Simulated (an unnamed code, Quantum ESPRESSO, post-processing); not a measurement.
# Gate doping of 1T-ZnF2, 1 layer, part 5 of 8

Aim: where the induced charge goes and how the bands change when 1T-ZnF2, 1 layer is doped by a gate.

Quantum ESPRESSO 7.5; plane-wave DFT, PBE, GBRV ultrasoft pseudopotentials; geometry by the unnamed code with PAW datasets.

So far. Step 7 (Self-consistent run: charge 0.0103 e against a gate): The run needed 11 iterations to bring the estimated error under 1e-07 Ry. Step 8 (Valence density): The density integrates to 33.990 electrons, as the 33.99 of the input ask.

**11. Ground state: charge 0.0309 e against a gate**

The input, g2.in:

```
&control
  prefix = 'g2'
  outdir = './out'
  pseudo_dir = './pseudo'
  calculation = 'scf'
  tprnfor = .true.
  tefield = .true.
  dipfield = .true.
  gate = .true.
/
&system
  ibrav = 0
  nat = 3
  ntyp = 2
  ecutwfc = 40
  ecutrho = 200
  occupations = 'smearing'
  smearing = 'fd'
  degauss = 0.004
  edir = 3
  emaxpos = 0.228915
  eopreg = 0.01
  eamp = 0.0
  zgate = 0.240915
  block = .true.
  block_1 = 0.157841
  block_2 = 0.323989
  block_height = 2.0
  tot_charge = 0.0309
  nbnd = 23
/
&electrons
  conv_thr = 1e-07
  mixing_beta = 0.4
  electron_maxstep = 120
  mixing_mode = 'local-TF'
  startingpot = 'file'
/
ATOMIC_SPECIES
  F   18.9984  f_pbe_v1.4.uspp.F.UPF
  Zn  65.3800  zn_pbe_v1.uspp.F.UPF
CELL_PARAMETERS angstrom
  3.17212205224709 -0.00000000000000 0.00000000000000
  -1.58606102612354 2.74713828115081 0.00000000000000
  0.00000000000000 0.00000000000000 24.07486515440000
ATOMIC_POSITIONS crystal
  F   0.666666666667 0.333333333333 0.459264699855
  Zn  0.000000000000 -0.000000000000 0.500000083733
  F   0.333333333333 0.666666666667 0.540735216412
K_POINTS automatic
  18 18 1 0 0 0
```

On the command line:

```bash
cp -r out/g1.save out/g2.save
OMP_NUM_THREADS=1 mpirun -n 4 pw.x -nk 4 -in g2.in > g2.out
```

The log of the run:

```text
[banner, memory and clock lines left out]
Program PWSCF v.7.5 starts
[...]
Message from routine setup:
[...]
number of electrons       =        33.97
     number of Kohn-Sham states=           23
     kinetic-energy cutoff     =      40.0000  Ry
     charge density cutoff     =     200.0000  Ry
[...]
number of k points=    37  Fermi-Dirac smearing, width (Ry)=  0.0040
[...]
Dense  grid:    67879 G-vectors     FFT dimensions: (  27,  27, 216)
[...]
The initial density is read from file :
[...]
negative rho (up, down):  7.713E-04 0.000E+00
[...]
Starting wfcs are   21 randomized atomic wfcs +    2 random wfcs
[...]
negative rho (up, down):  6.672E-04 0.000E+00
[...]
estimated scf accuracy    <       0.00174465 Ry
[...]
negative rho (up, down):  5.950E-04 0.000E+00
[...]
estimated scf accuracy    <       0.00087263 Ry
[...]
negative rho (up, down):  6.403E-04 0.000E+00
[...]
estimated scf accuracy    <       0.00030420 Ry
[...]
negative rho (up, down):  6.871E-04 0.000E+00
[...]
estimated scf accuracy    <       0.00008202 Ry
[...]
negative rho (up, down):  6.353E-04 0.000E+00
[...]
estimated scf accuracy    <       0.00002088 Ry
[...]
negative rho (up, down):  5.719E-04 0.000E+00
[...]
estimated scf accuracy    <       0.00000997 Ry
[...]
negative rho (up, down):  5.422E-04 0.000E+00
[...]
estimated scf accuracy    <       0.00000518 Ry
[...]
negative rho (up, down):  6.574E-04 0.000E+00
[...]
estimated scf accuracy    <       0.00000351 Ry
[...]
negative rho (up, down):  6.865E-04 0.000E+00
[...]
estimated scf accuracy    <       0.00000125 Ry
[...]
negative rho (up, down):  6.983E-04 0.000E+00
[...]
estimated scf accuracy    <       0.00000091 Ry
[...]
negative rho (up, down):  7.254E-04 0.000E+00
[...]
Total length         45.0400 bohr
[...]
estimated scf accuracy    <       0.00000028 Ry
[...]
negative rho (up, down):  7.759E-04 0.000E+00
[...]
Computed dipole along edir(3) :
[...]
Dipole                0.2967 Ry au,          0.7541 Debye
        Dipole field          0.0026 Ry au,
        Potential amp.       -0.2372 Ry
        Total length         45.0400 bohr
[...]
the Fermi energy is    -7.0622 ev
!    total energy              =    -555.71864257 Ry
     estimated scf accuracy    <       0.00000010 Ry
     smearing contrib. (-TS)   =      -0.00058304 Ry
     internal energy E=F+TS    =    -555.71805953 Ry
[...]
one-electron contribution =   -3246.87783090 Ry
     hartree contribution      =    1622.61718654 Ry
     xc contribution           =     -60.99727824 Ry
     ewald contribution        =    1125.84430905 Ry
     electric field correction =       0.00078134 Ry
     gate field correction     =       3.69477267 Ry
     convergence has been achieved in  12 iterations
[...]
Total force =     0.011317     Total SCF correction =     0.000838
[...]
```

This step gave:

* Fermi energy: -7.062 eV

**12. Density by pp.x**

The input, g2.rho.in:

```
&inputpp
  prefix = 'g2'
  outdir = './out'
  filplot = 'g2.rho.dat'
  plot_num = 0
/
```

On the command line:

```bash
OMP_NUM_THREADS=1 mpirun -n 4 pp.x -in g2.rho.in > g2.rho.out
```

This step gave:

```
electrons by integration : 33.97 e
```

**13. Potential by pp.x**

plot_num = 11 writes the bare and Hartree potential. It leaves out exchange and correlation, which fade slowly, so it flattens close to the surface.

The input, g2.pot.in:

```
&inputpp
  prefix = 'g2'
  outdir = './out'
  filplot = 'g2.pot.dat'
  plot_num = 11
/
```

On the command line:

```bash
OMP_NUM_THREADS=1 mpirun -n 4 pp.x -in g2.pot.in > g2.pot.out
```

**14. Bands along a path: charge 0.0309 e against a gate**

The input, g2.bands.in:

```
&control
  prefix = 'g2.bands'
  outdir = './out'
  pseudo_dir = './pseudo'
  calculation = 'bands'
  tefield = .true.
  dipfield = .true.
  gate = .true.
/
&system
  ibrav = 0
  nat = 3
  ntyp = 2
  ecutwfc = 40
  ecutrho = 200
  occupations = 'smearing'
  smearing = 'fd'
  degauss = 0.004
  edir = 3
  emaxpos = 0.228915
  eopreg = 0.01
  eamp = 0.0
  zgate = 0.240915
  block = .true.
  block_1 = 0.157841
  block_2 = 0.323989
  block_height = 2.0
  tot_charge = 0.0309
  nbnd = 23
/
&electrons
  conv_thr = 1e-07
  mixing_beta = 0.4
  electron_maxstep = 120
  mixing_mode = 'local-TF'
/
ATOMIC_SPECIES
  F   18.9984  f_pbe_v1.4.uspp.F.UPF
  Zn  65.3800  zn_pbe_v1.uspp.F.UPF
CELL_PARAMETERS angstrom
  3.17212205224709 -0.00000000000000 0.00000000000000
  -1.58606102612354 2.74713828115081 0.00000000000000
  0.00000000000000 0.00000000000000 24.07486515440000
ATOMIC_POSITIONS crystal
  F   0.666666666667 0.333333333333 0.459264699855
  Zn  0.000000000000 -0.000000000000 0.500000083733
  F   0.333333333333 0.666666666667 0.540735216412
K_POINTS crystal_b
4
  0.0000000000 0.0000000000 0.0000000000 14
  0.5000000000 0.0000000000 0.0000000000 14
  0.3333333333 0.3333333333 0.0000000000 14
  0.0000000000 0.0000000000 0.0000000000 1
```

On the command line:

```bash
cp -r out/g2.save out/g2.bands.save
cp out/g2.xml out/g2.bands.xml
OMP_NUM_THREADS=1 mpirun -n 4 pw.x -nk 4 -in g2.bands.in > g2.bands.out
```

The log of the run:

```text
[banner, memory and clock lines left out]
Program PWSCF v.7.5 starts
[citation notice left out]

[...]
Message from routine setup:
[...]
bravais-lattice index     =            0
     lattice parameter (alat)  =       5.9944  a.u.
     unit-cell volume          =    1415.7640 (a.u.)^3
     number of atoms/cell      =            3
     number of atomic types    =            2
     number of electrons       =        33.97
     number of Kohn-Sham states=           23
     kinetic-energy cutoff     =      40.0000  Ry
     charge density cutoff     =     200.0000  Ry
     Exchange-correlation= SLA  PW   PBE  PBE
                           (   1   4   3   4   0   0   0)

[...]
PseudoPot. # 1 for F  read from file:
     ./pseudo/f_pbe_v1.4.uspp.F.UPF
     Pseudo is Ultrasoft, Zval =  7.0
     Generated by new atomic code, or converted to UPF format
     Using radial grid of  799 points,  4 beta functions with:
                l(1) =   0
                l(2) =   0
                l(3) =   1
                l(4) =   1
     Q(r) pseudized with  8 coefficients,  rinner =    0.950   0.950   0.950

     PseudoPot. # 2 for Zn read from file:
     ./pseudo/zn_pbe_v1.uspp.F.UPF
     Pseudo is Ultrasoft, Zval = 20.0
     Generated by new atomic code, or converted to UPF format
     Using radial grid of  943 points,  6 beta functions with:
                l(1) =   0
                l(2) =   0
                l(3) =   1
                l(4) =   1
                l(5) =   2
                l(6) =   2
     Q(r) pseudized with  8 coefficients,  rinner =    1.100   1.100   1.100
                                                       1.100   1.100

     atomic species   valence    mass     pseudopotential
     F                 7.00    18.99840     F ( 1.00)
     Zn               20.00    65.38000     Zn( 1.00)

      6 Sym. Ops. (no inversion) found

                                    s                        frac. trans.

      isym =  1     identity

 cryst.   s( 1) = (     1          0          0      )
                  (     0          1          0      )
                  (     0          0          1      )

 cart.    s( 1) = (  1.0000000 -0.0000000  0.0000000 )
                  (  0.0000000  1.0000000  0.0000000 )
                  (  0.0000000  0.0000000  1.0000000 )

      isym =  2     120 deg rotation - cryst. axis [0,0,1]

 cryst.   s( 2) = (     0          1          0      )
                  (    -1         -1          0      )
                  (     0          0          1      )

 cart.    s( 2) = ( -0.5000000 -0.8660254  0.0000000 )
                  (  0.8660254 -0.5000000  0.0000000 )
                  (  0.0000000  0.0000000  1.0000000 )

      isym =  3     120 deg rotation - cryst. axis [0,0,-1]

 cryst.   s( 3) = (    -1         -1          0      )
                  (     1          0          0      )
                  (     0          0          1      )

 cart.    s( 3) = ( -0.5000000  0.8660254  0.0000000 )
                  ( -0.8660254 -0.5000000  0.0000000 )
                  (  0.0000000  0.0000000  1.0000000 )

      isym =  4     inv. 180 deg rotation - cart. axis [1,0,0]

 cryst.   s( 4) = (    -1          0          0      )
                  (     1          1          0      )
                  (     0          0          1      )

 cart.    s( 4) = ( -1.0000000  0.0000000  0.0000000 )
                  (  0.0000000  1.0000000  0.0000000 )
                  (  0.0000000  0.0000000  1.0000000 )

      isym =  5     inv. 180 deg rotation - cryst. axis [0,1,0]

 cryst.   s( 5) = (     1          1          0      )
                  (     0         -1          0      )
                  (     0          0          1      )

 cart.    s( 5) = (  0.5000000  0.8660254  0.0000000 )
                  (  0.8660254 -0.5000000  0.0000000 )
                  (  0.0000000  0.0000000  1.0000000 )

      isym =  6     inv. 180 deg rotation - cryst. axis [1,1,0]

 cryst.   s( 6) = (     0         -1          0      )
                  (    -1          0          0      )
                  (     0          0          1      )

 cart.    s( 6) = (  0.5000000 -0.8660254  0.0000000 )
                  ( -0.8660254 -0.5000000  0.0000000 )
                  (  0.0000000  0.0000000  1.0000000 )

[...]
number of k points=    43  Fermi-Dirac smearing, width (Ry)=  0.0040
[...]
Dense  grid:    67879 G-vectors     FFT dimensions: (  27,  27, 216)

     Smooth grid:    48195 G-vectors     FFT dimensions: (  25,  25, 192)

     Adding charged plate to compensate the charge of the system - add_gatefield
     see PRB 89, 245406 (2014), works only for 2D systems perpendicular to z
                                i.e. 3rd lattice vector is (0,0,c)

        prefactor of the potential in [Ha a.u.]:     0.006239
               position of the gate within cell:     0.24091
         ion-gate + gate-gate contribution to the total energy:     3.694773
                         gate-gate contribution:     0.001462

        Adding potential to prevent charge spilling into region of the gate
        Potential is linearly increased and decreased within the first/last eopreg of block_size
        block_size =  0.16615 in units of unit cell length
        block_height =  2.00000 in Ry

     The potential is recalculated from file :
     ./out/g2.bands.save/charge-density

     negative rho (up, down):  7.759E-04 0.000E+00

     Adding external electric field

     Computed dipole along edir(3) :
        Elec. dipole         -3.2081 Ry au,         -8.1541 Debye
        Ion. dipole          -3.2054 Ry au,         -8.1474 Debye
        Dipole                0.2967 Ry au,          0.7541 Debye
        Dipole field          0.0026 Ry au,

        Potential amp.       -0.2372 Ry
        Total length         45.0400 bohr

     Starting wfcs are   21 randomized atomic wfcs +    2 random wfcs

     Band Structure Calculation
     Davidson diagonalization with overlap

     Computing kpt #:     1  of    11 on this pool

     Computing kpt #:     2  of    11 on this pool

     Computing kpt #:     3  of    11 on this pool

     Computing kpt #:     4  of    11 on this pool

     Computing kpt #:     5  of    11 on this pool

     Computing kpt #:     6  of    11 on this pool

     Computing kpt #:     7  of    11 on this pool

     Computing kpt #:     8  of    11 on this pool

     Computing kpt #:     9  of    11 on this pool

     Computing kpt #:    10  of    11 on this pool

     Computing kpt #:    11  of    11 on this pool

     ethr =  2.94E-10,  avg # of iterations = 53.4

     End of band structure calculation

          k = 0.0000 0.0000 0.0000 (  5995 PWs)   bands (ev):

  -129.0384 -83.2719 -83.2346 -83.2346 -28.2054 -27.4363 -11.4880 -11.4880
   -11.3344 -10.0591 -10.0591  -8.9159  -8.6121  -8.6121  -8.2785  -7.1923
    -7.1923  -2.5854   0.8384   1.5409   2.0075   2.7269   3.7524

          k = 0.0357 0.0206 0.0000 (  5955 PWs)   bands (ev):

  -129.0384 -83.2719 -83.2346 -83.2346 -28.2005 -27.4365 -11.4869 -11.4825
   -11.3269 -10.0681 -10.0652  -8.9624  -8.6140  -8.5953  -8.2690  -7.2141
    -7.1958  -2.5398   0.8701   1.5673   2.0342   2.7522   3.7756

[...]
```

This step gave:

- valence top, on the run's zero: -7.192 eV
- conduction bottom, on the run's zero: -2.585 eV
- gap by band count: 4.607 eV

Band numbers count within the set of bands kept for display. Electronic bands along the path, in eV, zero at the Fermi level; v1 is the highest filled band, c1 the lowest empty one:

```
  point     v4     v3     v2     v1    c1
      Γ  -1.55  -1.22  -0.13  -0.13  4.48
halfway  -1.75  -1.12  -0.67  -0.20  6.23
      M  -2.46  -1.61  -0.43  -0.16  8.30
halfway  -2.04  -1.72  -0.43  -0.33  8.53
      K  -2.04  -2.02  -0.44  -0.41  8.80
halfway  -1.80  -1.17  -0.59  -0.33  6.68
      Γ  -1.55  -1.22  -0.13  -0.13  4.48
```

Along this path the valence top lies at Γ and the conduction bottom at Γ. The valence levels at Γ and M lie only 0.03 eV apart, so strain, functional or spin-orbit coupling can change their order.

**15. Induced charge**

The planar mean oscillates, so the rows of the table below give means over windows of 1 Å about each position, cut where the curve ends. Its maxima inside the range that stand out by 2 % of the span (Å: e/Å³): 10.8: -0.00113, 11.8: -1.3e-4, 12.7: 5.3e-5. Its minima: 10.5: -0.00210, 11.1: -0.00209, 12.3: -8.5e-4, 13.0: -8.6e-4.

Table of planar mean by z; means over each step:

```
z (Å)  planar mean (e/Å³)
    6             -2.5e-8
    7             -6.9e-7
    8             -9.5e-6
    9             -1.4e-4
   10            -0.00122
   11            -0.00151
   12             -4.1e-4
   13             -2.8e-4
   14              1.8e-5
   15              3.2e-6
   16              2.1e-7
```

Running integral, electrons below z against z:

```
z (Å)  running integral, electrons below z (e/Å²)
  7.0                                     -1.6e-7
  7.5                                     -8.3e-7
  8.0                                     -3.2e-6
  8.5                                     -1.2e-5
  9.0                                     -4.5e-5
  9.5                                     -1.7e-4
 10.0                                     -5.7e-4
 10.5                                    -0.00148
 11.0                                    -0.00224
 11.5                                    -0.00290
 12.0                                    -0.00301
 12.5                                    -0.00330
 13.0                                    -0.00343
 13.5                                    -0.00357
 14.0                                    -0.00356
 14.5                                    -0.00355
 15.0                                    -0.00355
 15.5                                    -0.00355
 16.0                                    -0.00355
 16.5                                    -0.00355
 17.0                                    -0.00355
 17.5                                    -0.00355
 18.0                                    -0.00355
 18.5                                    -0.00355
 19.0                                    -0.00355
 19.5                                    -0.00355
 20.0                                    -0.00355
 20.5                                    -0.00355
 21.0                                    -0.00355
 21.5                                    -0.00355
 22.0                                    -0.00355
 22.5                                    -0.00355
 23.0                                    -0.00355
 23.5                                    -0.00355
```

**16. SCF with pw.x: charge 0.0618 e against a gate**

g3.in, as its differences from the input of step 11:

```diff
@@ -1,3 +1,3 @@
 &control
-  prefix = 'g2'
+  prefix = 'g3'
   outdir = './out'
@@ -28,3 +28,3 @@
   block_height = 2.0
-  tot_charge = 0.0309
+  tot_charge = 0.0618
   nbnd = 23
```

On the command line:

```bash
cp -r out/g2.save out/g3.save
OMP_NUM_THREADS=1 mpirun -n 4 pw.x -nk 4 -in g3.in > g3.out
```

The log of the run:

```text
[banner, memory and clock lines left out]
Program PWSCF v.7.5 starts
[...]
Message from routine setup:
[...]
number of electrons       =        33.94
     number of Kohn-Sham states=           23
     kinetic-energy cutoff     =      40.0000  Ry
     charge density cutoff     =     200.0000  Ry
[...]
number of k points=    37  Fermi-Dirac smearing, width (Ry)=  0.0040
[...]
Dense  grid:    67879 G-vectors     FFT dimensions: (  27,  27, 216)
[...]
The initial density is read from file :
[...]
negative rho (up, down):  7.752E-04 0.000E+00
[...]
Starting wfcs are   21 randomized atomic wfcs +    2 random wfcs
[...]
negative rho (up, down):  6.263E-04 0.000E+00
[...]
estimated scf accuracy    <       0.00476654 Ry
[...]
negative rho (up, down):  6.044E-04 0.000E+00
[...]
estimated scf accuracy    <       0.00221212 Ry
[...]
negative rho (up, down):  7.256E-04 0.000E+00
[...]
estimated scf accuracy    <       0.00073689 Ry
[...]
negative rho (up, down):  8.401E-04 0.000E+00
[...]
estimated scf accuracy    <       0.00022996 Ry
[...]
negative rho (up, down):  7.218E-04 0.000E+00
[...]
estimated scf accuracy    <       0.00005431 Ry
[...]
negative rho (up, down):  5.872E-04 0.000E+00
[...]
estimated scf accuracy    <       0.00002562 Ry
[...]
negative rho (up, down):  4.902E-04 0.000E+00
[...]
estimated scf accuracy    <       0.00001308 Ry
[...]
negative rho (up, down):  6.497E-04 0.000E+00
[...]
estimated scf accuracy    <       0.00000991 Ry
[...]
negative rho (up, down):  6.700E-04 0.000E+00
[...]
estimated scf accuracy    <       0.00000383 Ry
[...]
negative rho (up, down):  6.737E-04 0.000E+00
[...]
estimated scf accuracy    <       0.00000108 Ry
[...]
negative rho (up, down):  7.205E-04 0.000E+00
[...]
estimated scf accuracy    <       0.00000052 Ry
[...]
negative rho (up, down):  7.220E-04 0.000E+00
[...]
Total length         45.0400 bohr
[...]
estimated scf accuracy    <       0.00000032 Ry
[...]
negative rho (up, down):  7.828E-04 0.000E+00
[...]
Computed dipole along edir(3) :
[...]
Dipole                0.5923 Ry au,          1.5054 Debye
        Dipole field          0.0053 Ry au,
        Potential amp.       -0.4736 Ry
        Total length         45.0400 bohr
[...]
the Fermi energy is    -7.4201 ev
!    total energy              =    -552.46612779 Ry
     estimated scf accuracy    <       0.00000008 Ry
     smearing contrib. (-TS)   =      -0.00100703 Ry
     internal energy E=F+TS    =    -552.46512076 Ry
[...]
one-electron contribution =   -3245.07947497 Ry
     hartree contribution      =    1620.33661310 Ry
     xc contribution           =     -60.96507401 Ry
     ewald contribution        =    1125.84430905 Ry
     electric field correction =       0.00311363 Ry
     gate field correction     =       7.39539244 Ry
     convergence has been achieved in  13 iterations
[...]
Total force =     0.022430     Total SCF correction =     0.001772
[...]
```

This step gave:

```
Fermi energy : -7.420 eV
```

**17. Density by pp.x**

The input, g3.rho.in:

```
&inputpp
  prefix = 'g3'
  outdir = './out'
  filplot = 'g3.rho.dat'
  plot_num = 0
/
```

On the command line:

```bash
OMP_NUM_THREADS=1 mpirun -n 4 pp.x -in g3.rho.in > g3.rho.out
```

Read from the output:

```
electrons by integration : 33.94 e
```

(Part 5 of 8 ends here.)

[Logs are printed without paths, hosts, clocks, repeated set-up lines and the standing remarks that a program may print on its own settings, such as how far it seeks lower states.]

[Hosts, paths, dates, database ids (printed as entryN), source tags and the programs' standing remarks are cut or masked in the printed files.]

[Maps of the electrostatic potential energy from the unnamed code leave out the sawtooth potential of an applied field or a dipole correction, so their vacuum need not be flat; planar profiles and work functions include it.]
